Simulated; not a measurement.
**SnTeS monolayer, Janus: phonon inputs changed**

Wanted: the effect of changed and faulty phonon settings on SnTeS monolayer, Janus.

Program: an electronic-structure code. Level of theory: DFT LDA, scalar-relativistic, plane waves, PAW; PAW set soft_1. Results are calculated unless marked as measured.

## 1. The structure

The cell holds 3 atoms: 1 Sn, 1 S and 1 Te. Cell: a = 3.788 Å, b = 3.788 Å, c = 30.000 Å, α = 90.0°, β = 90.0°, γ = 120.0°. Vacuum lies along c.

## 2. Modes at Γ

The cell comes from relaxations at this level that are not shown. The zone centre comes first: it holds the modes that light can see, as far as symmetry allows. No field response is asked, since the mesh shows no gap.

input.yaml reads:

```yaml
crystal:
  lattice:
    - [3.7876480571, 0.0, 0.0]
    - [-1.8938240286, 3.2801994381, 0.0]
    - [0.0, 0.0, 30.0]
  atoms:
    - { symbol: Sn, position: [0.0, 0.0, 0.3375998816] }
    - { symbol: S, position: [0.3333333333, 0.6666666667, 0.3845148346] }
    - { symbol: Te, position: [0.6666666667, 0.3333333333, 0.2745519505] }
  periodic: [true, true, false]
kpoints:
  mp_grid: { grid: [12, 12, 1] }
hamiltonian:
  xc: lda
  pseudopotentials: { kind: paw, paw: { folder: soft_1 }, xc_functional: pbe }
scf:
  occupations: { method: methfessel_paxton, width: 0.2 }
output:
  eigenvalues: true
phonons:
  method: dfpt
```

Command:

```console
$ dft run input.yaml --threads 8 --pin off --max-ram 16384MiB --backend cpu --events-out ev --progress --plain --runs-dir out
```

Numbers of over 12 decimals in the logs are rounded to 6 here.

Output:

```text
Engine: dft, aarch64-unknown-linux-gnu
Pseudopotentials: kind: paw
Pseudopotential: Sn, paw, valence charge 14, recommended cutoff 420 eV (normal), soft_1/Sn.paw
Pseudopotential: S, paw, valence charge 6, recommended cutoff 420 eV (normal), soft_1/S.paw
Pseudopotential: Te, paw, valence charge 16, recommended cutoff 420 eV (normal), soft_1/Te.paw
Functional definition: SPW92
  exchange = slater_x
  correlation = pw_c
Crystal: 3 atoms, lattice volume = 372.727 Å³
Basis set: ecut = 420 eV, 7289 PW (Γ), exchange–correlation on 54×54×432 points (8 copies of the dense FFT grid, shifted against one another)
Bands: 22, of which v1, the nominal top of the filled ones, is band 18 counted from 1 (17 counted from 0)
Symmetry: 6 space group operations
k-points: 43 of 144 (irreducible under 2 space group operations, time reversal used)
Non-local potential: Sn, projectors of the file, l = 0: 2, l = 1: 2, l = 2: 2, l = 3: 1
Non-local potential: S, projectors of the file, l = 0: 2, l = 1: 2, l = 2: 1
Non-local potential: Te, projectors of the file, l = 0: 2, l = 1: 2, l = 2: 2, l = 3: 1
PAW form: soft (Blöchl's): semilocal exchange-correlation on the pseudo side does not see the compensation charge
PAW frozen core: Sn, regenerated for the run's functional, and the local potential with it (the file was generated under x = pbe(κ = 0.804, μ = 0.219515), c = pbe(β = 0.066725))
PAW frozen core: S, regenerated for the run's functional, and the local potential with it (the file was generated under x = pbe(κ = 0.804, μ = 0.219515), c = pbe(β = 0.066725))
PAW frozen core: Te, regenerated for the run's functional, and the local potential with it (the file was generated under x = pbe(κ = 0.804, μ = 0.219515), c = pbe(β = 0.066725))
PAW one-centre angular grid: Sn, 590 points (default); XC on 64 Gauss nodes
PAW one-centre angular grid: S, 110 points (default); XC on 64 Gauss nodes
PAW one-centre angular grid: Te, 590 points (default); XC on 64 Gauss nodes
Initial density: superposition of atomic densities (neutral atoms: chi_scale 0, normalization atom)
Initial wavefunctions: pseudopotential atomic-orbital guess
Functional: x = slater, c = lda
SCF iter   1: F=—  HF=-13577.015218 eV  |F-HF|=—  |Δ(HF+E_count)|=         —  Δρ=1.29e-2  dr2=1.23e0  ethr=3.10e-3  ⟨swp⟩=15.0  Hψ=7968  notcnv=0
preconditioner: auto → LDOS  [metal: Δε(μ)=0.076 eV  Ē_g=9.046 eV  σ=0.200 eV  W_gap=0.31  n_scr=16 (ndim 8)  ℏωp=7.7 eV  f_vac=0.753  D(μ)=1.28/eV (n_scr^D=6)  β→1.0]
SCF iter   2: F=—  HF=-13576.799901 eV  |F-HF|=—  |Δ(HF+E_count)|=   2.15e-1  S|Δr|=    0.00e0  Δρ=7.81e-3  dr2=4.90e-1  ethr=3.10e-3  ⟨swp⟩=4.0  Hψ=2295  notcnv=0
SCF iter   3: F=—  HF=-13576.700518 eV  |F-HF|=—  |Δ(HF+E_count)|=   9.94e-2  S|Δr|=    0.00e0  Δρ=1.62e-3  dr2=1.87e-2  ethr=1.36e-3  ⟨swp⟩=3.0  Hψ=1970  notcnv=0
SCF iter   4: F=—  HF=-13576.695559 eV  |F-HF|=—  |Δ(HF+E_count)|=   4.96e-3  S|Δr|=    0.00e0  Δρ=3.42e-4  dr2=4.89e-4  ethr=5.19e-5  ⟨swp⟩=3.0  Hψ=1872  notcnv=0
SCF iter   5: F=—  HF=-13576.695544 eV  |F-HF|=—  |Δ(HF+E_count)|=   1.53e-5  S|Δr|=    0.00e0  Δρ=8.03e-5  dr2=4.93e-5  ethr=1.36e-6  ⟨swp⟩=3.7  Hψ=2165  notcnv=0
SCF iter   6: F=—  HF=-13576.695557 eV  |F-HF|=—  |Δ(HF+E_count)|=   1.29e-5  S|Δr|=    0.00e0  Δρ=2.86e-5  dr2=6.19e-6  ethr=1.37e-7  ⟨swp⟩=3.7  Hψ=2084  notcnv=0
SCF iter   7: F=—  HF=-13576.695556 eV  |F-HF|=—  |Δ(HF+E_count)|=   4.37e-7  S|Δr|=    0.00e0  Δρ=6.39e-6  dr2=1.27e-7  ethr=1.72e-8  ⟨swp⟩=3.9  Hψ=2192  notcnv=0
SCF iter   8: F=—  HF=-13576.695605 eV  |F-HF|=—  |Δ(HF+E_count)|=   4.85e-5  S|Δr|=    0.00e0  Δρ=2.12e-6  dr2=3.79e-8  ethr=3.52e-10  ⟨swp⟩=3.1  Hψ=2091  notcnv=0
SCF iter   9: F=—  HF=-13576.695605 eV  |F-HF|=—  |Δ(HF+E_count)|=   2.16e-8  S|Δr|=    0.00e0  Δρ=4.81e-7  dr2=7.84e-10  ethr=1.05e-10  ⟨swp⟩=3.3  Hψ=1677  notcnv=0
SCF iter  10: F=—  HF=-13576.695605 eV  |F-HF|=—  |Δ(HF+E_count)|=   9.17e-9  S|Δr|=    0.00e0  Δρ=1.93e-7  dr2=1.08e-10  ethr=2.18e-12  ⟨swp⟩=3.1  Hψ=2080  notcnv=0
SCF iter  11: F=-13576.695605 eV  HF=-13576.695605 eV  |F-HF|=5.84e-10  |Δ(HF+E_count)|=   2.20e-9  S|Δr|=    0.00e0  Δρ=4.43e-8  dr2=4.71e-12  ethr=1.00e-12  ⟨swp⟩=13.4  Hψ=8716  notcnv=0
SCF 1 converged in 11 iterations: F = -13576.695605 eV  dr2 = 4.71e-12
  greatest PAW one-centre occupation: 0.999 electrons in one spin orbital (limit 2), on the Te atom at site 2 (counted from 0), in its partial waves of l = 2
DFPT response loops at Γ: preconditioner auto → none (partly filled bands, converged f_vac=0.757); β = 0.50; Broyden in place of MSR1
SCF converged after 11 iterations
Stability not checked: this state was not tested for a lower state beside it, because cold or Methfessel-Paxton smearing, or corrected tetrahedra, fill the levels in a way that the test cannot read (fill_not_monotonic; see scf.lower_state_search)
Free energy (F): -13576.695605 eV
Harris-Foulkes:  -13576.695605 eV  (|F-HF|=5.84e-10)
Internal energy: -13576.694136 eV  (E = F + TS)
E sigma→0 (E₀):  -13576.695238 eV
Entropy (-TS):   -0.001468 eV (-0.489 meV/atom)
Fermi energy:    -5.276980 eV
--- Per-component energies (eV) ---
  E_band       = -862.230518
  E_kinetic    = 448.913871
  E_local      = -58903.586646  (includes V_loc(G=0)·N_el)
  E_nonlocal   = 256.907872
  E_hartree    = 29168.655579
  E_xc         = -334.617884
  E_vxc        = -265.984843  (∫ρ·V_xc dr)
  E_paw        = -9322.236108  (= ΣΔE_a)
  E_vpaw       = -735.792351  (= ΣTr[D̂ρ^β])
  E_aug_tail   = 0.000355  (compensation charges beyond the density's cutoff)
  E_ewald      = 25108.012093
  E_core_change = 1.256731  (= ΣΔE_core)
  E_smearing   = -0.001468  (= −TS)
  E_closure    = -0.000000  (closes the sum)
  Σ components = -13576.695605   (vs F -13576.695605, Δ=0.00e0)
--- Band table (eV; the first three rows and the last of 43) ---
  k-point 0: bands = [... 14 lower, -7.2224, -7.2224, -4.9374, -4.9374, -4.7687, -2.2715, -1.5884, -1.5884]
  k-point 1: bands = [... 14 lower, -7.4635, -7.3339, -5.6300, -5.0358, -4.3735, -2.0548 (-2.0548°), -1.6095, -1.4192]
  k-point 2: bands = [... 14 lower, -7.6136, -7.3829, -6.7516, -5.2730, -4.0475, -2.3203, -1.0438, -1.0233]
  k-point 42: bands = [... 14 lower, -9.5357, -8.5830, -7.4758, -6.6396, -4.4631, -1.7449, -0.9465, -0.4070]
  ° read free of the cell's end (the report's vacuum.weakly_bound_levels)
--- Phonons (Γ-DFPT): 6 representative perturbations + reference, on 43 of 144 k-points (Σ response iterations 29) ---
  k mesh reduced under 2 symmetry operations, with k and −k counted as one. Each operation leaves every solved perturbation unchanged. A smaller set is not used because it would not reduce the number of displacements times k-points to solve
  ASR residual: 5.965e-5 → 0.000e0 eV/Å²; symmetrization residual: 6.230e-5 eV/Å²
  ASR residual per site (eV/Å²): 5.97e-5 5.41e-6 2.15e-5
  Γ frequencies (cm⁻¹): 0.00 0.00 0.00 87.76 87.76 144.58 179.41 179.41 300.69
  non-analytic LO–TO correction: not included (Born effective charges unavailable; polar crystals: no LO–TO splitting at Γ)
```

It took 44 s on 8 threads of Arm Neoverse V2, shared host; peak memory 1.6 GiB; 5.3 min of CPU time.

The column dr2 measures how far the density is from self-consistency, as an energy; F and HF (Harris–Foulkes) agree once it is small.

This step gave:

- gap on the k-mesh: 0 eV
- sum-rule residual before enforcement: 5.97e-5 eV/Å²
- point group: 3m
- area per atom: 4.141 Å²
- highest optical mode at the zone centre (no LO-TO term): 300.7 cm⁻¹
- lowest optical zone-centre mode: 87.76 cm⁻¹

Patterns of degenerate modes are one choice out of their space. The modes at Γ (shares of kinetic energy by element, %):

| mode | frequency (cm⁻¹) | symmetry | Sn % | S % | Te % |
| --- | --- | --- | --- | --- | --- |
| 1 | 0.0 | acoustic | 43 | 12 | 46 |
| 2 | 0.0 | acoustic | 43 | 12 | 46 |
| 3 | 0.0 | acoustic | 43 | 12 | 46 |
| 4 | 87.8 | E | 37 | 9 | 54 |
| 5 | 87.8 | E | 37 | 9 | 54 |
| 6 | 144.6 | A1 | 36 | 10 | 54 |
| 7 | 179.4 | E | 20 | 80 | 0 |
| 8 | 179.4 | E | 20 | 80 | 0 |
| 9 | 300.7 | A1 | 21 | 79 | 0 |

Displacements in mode 5 (87.8 cm⁻¹), the largest set to 1:
```
Sn1  0.00 -0.86  0.00
S2   0.00 -0.81  0.00
Te3  0.00  1.00  0.00
```

Displacements in mode 9 (300.7 cm⁻¹), the largest set to 1:
```
Sn1  0.00  0.00 -0.27
S2   0.00  0.00  1.00
Te3  0.00  0.00  0.00
```

Before it was imposed, the acoustic sum rule was missed by 6.0e-5 eV/Å². Small misses are needed for a sound result but don't prove that mesh and cutoff are converged. The lowest optical mode is real, 87.8 cm⁻¹.

## 3. Response at finite wavevector

Stability and thermal properties need the whole zone. Linear response on a 3×3×1 q mesh gives force constants as far as a supercell of that size would.

Changes to input.yaml since step 2:

```diff
@@ -21 +21,10 @@
   method: dfpt
+  qmesh: [3, 3, 1]
+  temperatures: { t_max: 1000, t_step: 50 }
+  qpath:
+    path:
+      - [0.0, 0.0, 0.0]
+      - [0.5, 0.0, 0.0]
+      - [0.33333333, 0.33333333, 0.0]
+      - [0.0, 0.0, 0.0]
+    npoints: 10
```

Output:

```text
[...]
Crystal: 3 atoms, lattice volume = 372.727 Å³
Basis set: ecut = 420 eV, 7289 PW (Γ), exchange–correlation on 54×54×432 points (8 copies of the dense FFT grid, shifted against one another)
Bands: 22, of which v1, the nominal top of the filled ones, is band 18 counted from 1 (17 counted from 0)
Symmetry: 6 space group operations
k-points: 19 of 144 (time reversal used)
[...]
SCF iter   1: F=—  HF=-13577.015536 eV  |F-HF|=—  |Δ(HF+E_count)|=         —  Δρ=1.29e-2  dr2=1.23e0  ethr=3.10e-3  ⟨swp⟩=14.9  Hψ=3499  notcnv=0
[...]
SCF iter  11: F=-13576.695605 eV  HF=-13576.695605 eV  |F-HF|=4.98e-10  |Δ(HF+E_count)|=   2.52e-9  S|Δr|=    0.00e0  Δρ=2.69e-8  dr2=1.74e-12  ethr=1.00e-12  ⟨swp⟩=14.8  Hψ=3465  notcnv=0
SCF 1 converged in 11 iterations: F = -13576.695605 eV  dr2 = 1.74e-12
[...]
phonons: the bands overlap, so this run is a metal and interpolates without the dipole-dipole term. If the crystal is really an insulator or semiconductor, its LO-TO splitting is missing
NSCF: frozen V_eff on 19 k-points
[...]
DFPT response loops at q = (0, 0, 0) (fractional): preconditioner auto → none (partly filled bands, converged f_vac=0.757); β = 0.50; Broyden in place of MSR1
[...]
SCF converged after 11 iterations
[...]
Free energy (F): -13576.695605 eV
[...]
Internal energy: -13576.694136 eV  (E = F + TS)
E sigma→0 (E₀):  -13576.695238 eV
Entropy (-TS):   -0.001468 eV (-0.489 meV/atom)
Fermi energy:    -5.276981 eV
[...]
--- Band table (eV; the first three rows and the last of 19) ---
  k-point 0: bands = [... 14 lower, -7.2224, -7.2224, -4.9374, -4.9374, -4.7687, -2.2715, -1.5884, -1.5884]
  k-point 1: bands = [... 14 lower, -7.4635, -7.3339, -5.6300, -5.0358, -4.3735, -2.0548 (-2.0548°), -1.6095, -1.4192]
  k-point 2: bands = [... 14 lower, -7.6136, -7.3829, -6.7516, -5.2730, -4.0475, -2.3203, -1.0438, -1.0233]
  k-point 18: bands = [... 14 lower, -9.5856, -9.5280, -7.3093, -6.7914, -4.7315, -1.5591, -0.9847, -0.2268]
  ° read free of the cell's end (the report's vacuum.weakly_bound_levels)
--- Phonons (Γ-DFPT): 6 representative perturbations + reference (Σ response iterations 25) ---
  ASR residual: 7.855e-5 → 0.000e0 eV/Å²; symmetrization residual: 8.103e-6 eV/Å²
  ASR residual per site (eV/Å²): 7.85e-5 1.62e-5 8.45e-6
  Γ frequencies (cm⁻¹): 0.00 0.00 0.00 87.76 87.76 144.58 179.41 179.41 300.69
--- Phonons (arbitrary-q DFPT): 3 irreducible q on the 3×3×1 mesh ---
  q = [0.0000, 0.0000, 0.0000] (star 1, of the zone-centre solve; hermiticity 1.39e-6, symmetrization 5.86e-11): 0.00 0.00 0.00 87.76 87.76 144.58 179.41 179.41 300.69
  q = [0.0000, 0.3333, 0.0000] (star 6, 9 solved perturbations on 78 of 144 k-point pairs; hermiticity 2.23e-6, symmetrization 8.42e-10): 34.74 47.20 89.63 105.23 131.21 139.14 180.79 197.63 268.48
  q = [0.3333, 0.3333, 0.0000] (star 2, 6 solved perturbations in 327 linear systems a pass and spin channel, the states on 78 of 144 k-point pairs; hermiticity 7.76e-7, symmetrization 1.50e-7): 39.10 87.79 98.21 123.53 132.86 142.25 193.44 224.42 254.08
  sum rule: each row above includes the acoustic sum rule's correction from the zone centre's row sums; it moved no ω² by more than (0.42 cm⁻¹)²
  mesh force constants: q→R imaginary residual 0.00e0; ASR residual 7.855e-5 → 0.000e0 eV/Å²; symmetrization residual 6.217e-15 eV/Å²
  interpolated dispersion: 31 rows × 9 modes
  density of states and harmonic sums: on the 21×21×1 q-mesh, interpolated from the force constants of a 3×3×1 supercell (no non-analytic term)
  largest difference from the sums on the solved wave vectors: F 2.28e-2 eV, S 2.99e-5 and C_V 7.03e-6 eV/K
  zero-point energy: 0.074156 eV/cell   skipped modes (ω ≤ 0): 16, of them read as no rigid motion or as one in doubt: 13 (2.449e-1 modes/cell left out, lowest -23.65 cm⁻¹)   left out of the sums: 2.80e-2 of the cell's modes: C_V's classical limit lies that fraction below 3 k_B per atom; for a crystal, a wire or a layer, F and S can be off by more, and a phonons.interpolated_qmesh denser along its periods is the remedy for the sampling
```

Wall time 2.7 min (8 threads); peak memory 2.1 GiB; 21 min of CPU time.

This step gave:

- sum-rule residual before enforcement: 7.85e-5 eV/Å²
- lowest frequency on the path: -23.38 cm⁻¹
- highest frequency on the path or at a solved wavevector: 300.7 cm⁻¹
- lowest mode on the q mesh (acoustic modes at Γ apart): 34.74 cm⁻¹

Frequencies (cm⁻¹) solved at each irreducible wavevector; negative means imaginary. Frequencies by wavevector, by row:

| q in reciprocal lattice units | star | mode 1 | mode 2 | mode 3 | mode 4 | mode 5 | mode 6 | mode 7 | mode 8 | mode 9 |
| --- | --- | --- | --- | --- | --- | --- | --- | --- | --- | --- |
| 0 0 0 | 1 | 0 | 0 | 0 | 87.8 | 87.8 | 144.6 | 179.4 | 179.4 | 300.7 |
| 0 0.3333 0 | 6 | 34.7 | 47.2 | 89.6 | 105.2 | 131.2 | 139.1 | 180.8 | 197.6 | 268.5 |
| 0.3333 0.3333 0 | 2 | 39.1 | 87.8 | 98.2 | 123.5 | 132.9 | 142.2 | 193.4 | 224.4 | 254.1 |

Symmetry leaves 3 wavevectors to solve. The lowest mode among them, the acoustic zeros apart, lies at q = (0, 0.333, 0) and is real, 34.7 cm⁻¹. Between them the interpolated path dips to 23i cm⁻¹.

## 4. Test: finite displacements in a 5×5×3 supercell

The change under test: finite displacements in a 5×5×3 supercell. Against the base run the input also has a cap on SCF iterations.

This step: DFT LDA, scalar-relativistic, plane waves, PAW.

Changes to input.yaml since step 3:

```diff
@@ -17,2 +17,3 @@
   occupations: { method: methfessel_paxton, width: 0.2 }
+  max_iter: 80
 output:
@@ -20,4 +21,4 @@
 phonons:
-  method: dfpt
-  qmesh: [3, 3, 1]
+  method: fd
+  supercell: [5, 5, 3]
   temperatures: { t_max: 1000, t_step: 50 }
```

Output:

```text
Error: 2 input errors — fix all and re-run
  1. invalid value for `phonons.supercell`: axis 0: the count 5 must divide kpoints.mp_grid.grid dimension 12 — the displaced supercells solve the k-mesh folded onto them, whose points must be the deck's own; the next dimension that the batch's repeats divide is 15
  2. invalid value for `phonons.supercell`: axis 1: the count 5 must divide kpoints.mp_grid.grid dimension 12 — the displaced supercells solve the k-mesh folded onto them, whose points must be the deck's own; the next dimension that the batch's repeats divide is 15
```

Run time: 0.02 s. Hardware: 8 threads; peak memory 0.033 GiB.

The program refused the input before any cycle.

The program's message: “Error: 2 input errors — fix all and re-run
  1. invalid value for `phonons.supercell`: axis 0: the count 5 must divide kpoints.mp_grid.grid dimension 12 — the displaced supercells solve the k-mesh fol …”

The fault put into the input: a supercell that doesn't divide the k mesh.

[end of part 1 of 2]

[Logs are printed without paths, hosts, clocks, repeated set-up lines and the standing remarks that a program may print on its own settings, such as how far it seeks lower states.]

[Hosts, paths, dates, database ids (printed as entryN), source tags and the programs' standing remarks are cut or masked in the printed files.]
